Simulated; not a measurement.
Computed results, one entry a study.

```cif
data_lagab
_symmetry_space_group_name_H-M 'P-6m2'
_symmetry_Int_Tables_number 187
_cell_length_a 3.8443
_cell_length_b 3.8443
_cell_length_c 4.4381
_cell_angle_alpha 90.000
_cell_angle_beta 90.000
_cell_angle_gamma 120.000
_cell_volume 56.80
loop_
_atom_site_label
_atom_site_type_symbol
_atom_site_symmetry_multiplicity
_atom_site_Wyckoff_symbol
_atom_site_fract_x
_atom_site_fract_y
_atom_site_fract_z
_atom_site_occupancy
La1 La 1 a 0.00000 0.00000 0.00000 1
B1 B 1 d 0.33333 0.66667 0.50000 1
Ga1 Ga 1 f 0.66667 0.33333 0.50000 1
_calc_subject 'LaGaB in the AlB2 type: Migdal–Eliashberg transition temperature'
_calc_method 'DFT PBE, scalar-relativistic, plane waves, PAW; PAW set soft_1'
_calc_program 'unnamed code'
_calc_settings_of_one_run 'cutoff 420 eV, 9×9×6 k-mesh, Methfessel-Paxton occupations, smearing width 0.2 eV, 12×12×12 scattering mesh, 3×3×2 q-mesh, PAW set soft 1'
_calc_cost '9 runs, 17 min in all on 4 threads of Arm Neoverse V2, shared host (the runs of this entry)'
_calc_notes 'The structure was built from a prototype and need not be the compound’s stable phase. The program’s warnings: eigensolver not converged. The resistivity is not converged: the component that moves most changes by 38 % between the two finest meshes at 300 K. The structure is a hand-built model. The run’s transport test calls it not converged in the mesh; ρ(300 K) moves by 38 % in the component that moves most. The compound is a prototype filled by a generator; whether it can be made, and whether it orders so, was not tested. μ* is a typed number, phonons are harmonic, and spin fluctuations are left out; at μ* = 0.13 McMillan’s formula turns 1 % in λ into about 1.7 % in Tc.'
_calc_meshes 'q 3×3×2, k 9×9×6, scattering 12×12×12'
_calc_coupling_constant_lambda '1.04'
_calc_log_mean_phonon_energy_omega_log '14.8 meV'
_calc_allen_dynes_tc_at_mu_star_0p1 '13.7 K'
_calc_allen_dynes_tc_at_mu_star_0p13 '11.7 K'
_calc_anisotropic_eliashberg_tc_at_mu_star_0p1 '12.6 K'
_calc_anisotropic_eliashberg_tc_at_mu_star_0p13 '10.6 K'
```

[Logs are printed without paths, hosts, clocks, repeated set-up lines and the standing remarks that a program may print on its own settings, such as how far it seeks lower states.]

[Hosts, paths, dates, database ids (printed as entryN), source tags and the programs' standing remarks are cut or masked in the printed files.]
